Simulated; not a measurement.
# TePtS monolayer, Janus: optical mode 5 E to A'' single part against strain, fitted and tested on a withheld row

System: TePtS monolayer, Janus, 1 Pt, 1 S and 1 Te in the cell.

Method: DFT PBE, scalar-relativistic, plane waves, PAW; PAW set soft_1. Settings shared by all rows: cutoff 420 eV. The width is clamped, so the contraction across the strain that a free sheet shows is left out. These are harmonic frequencies at zero temperature: anharmonic shifts, linewidths and thermal expansion are left out. Spin-orbit coupling is left out, which can matter for the heavy elements here. The starting cell was built on a prototype and not taken from a measurement. Only the zone centre was solved, so an instability at another wavevector cannot show here. In a sheet the LO-TO splitting vanishes at the zone centre, so no such term is missing here.

Optical modes are counted from below at rest and tracked from member to member by their patterns, and modes that stay within 0.3 cm⁻¹ of each other stand once; the cell is clamped and the atoms are relaxed.

Computed values, one withheld:

| strain (%) | optical mode 5 E to A'' single part (cm⁻¹) |
| --- | --- |
| -3 | 244.79 |
| -2 | 243.50 |
| -1 | 242.17 |
| 0 | 240.80 |
| 1 | 239.45 |
| 2 | 238.10 |
| 3 | ? |
| 4 | 235.65 |
| 5 | 234.61 |

Q: Fit the rows given and predict the optical mode 5 E to A'' single part at strain = 3 %.

**Law.** A mode that keeps its pattern shifts smoothly with strain, linearly at first; a cubic holds the slope and its change. In symbols, ω = c0 + c1 x + c2 x² + c3 x³, x in %, with optical mode 5 E to A'' single part in cm⁻¹.

**Fit.** Least squares on 8 rows gives c0 = 240.803, c1 = -1.3716, c2 = 7.3427e-4 and c3 = 0.0051383.

| strain (%) | computed | fit | computed − fit |
| --- | --- | --- | --- |
| -3 | 244.79 | 244.786 | 0.004 |
| -2 | 243.50 | 243.508 | -0.008 |
| -1 | 242.17 | 242.170 | 0.000 |
| 0 | 240.80 | 240.803 | -0.003 |
| 1 | 239.45 | 239.437 | 0.013 |
| 2 | 238.10 | 238.104 | -0.004 |
| 4 | 235.65 | 235.657 | -0.007 |
| 5 | 234.61 | 234.606 | 0.004 |

At zero strain the mode shifts by -1.37 cm⁻¹, or -0.57 %, for each percent of strain.

**Prediction.** At strain = 3 % the law predicts 236.834 cm⁻¹. The computed value is 236.82 cm⁻¹, 0.014 below the prediction (under 0.1 % of it). The row lies between fitted rows, so this is an interpolation. The miss is 2.1 times the rms residual of the fit, 0.007.

Measured cost of this study's runs, whether or not they are used above (PBE, TePtS, 3 atoms, cutoff 420 eV), all on 4 threads of Arm Neoverse V1, shared host:

| run | k-mesh | runs | wall time |
| --- | --- | --- | --- |
| cell relaxation | 6×6×1 | 1 | 14 s |
| cell relaxation | 9×9×1 | 2 | 14 to 20 s each |
| DFPT phonons | 9×9×1 | 9 | 58 to 85 s each |
| relaxation of atoms | 9×9×1 | 8 | 31 to 37 s each |

[Hosts, paths, dates, database ids (printed as entryN), source tags and the programs' standing remarks are cut or masked in the printed files.]
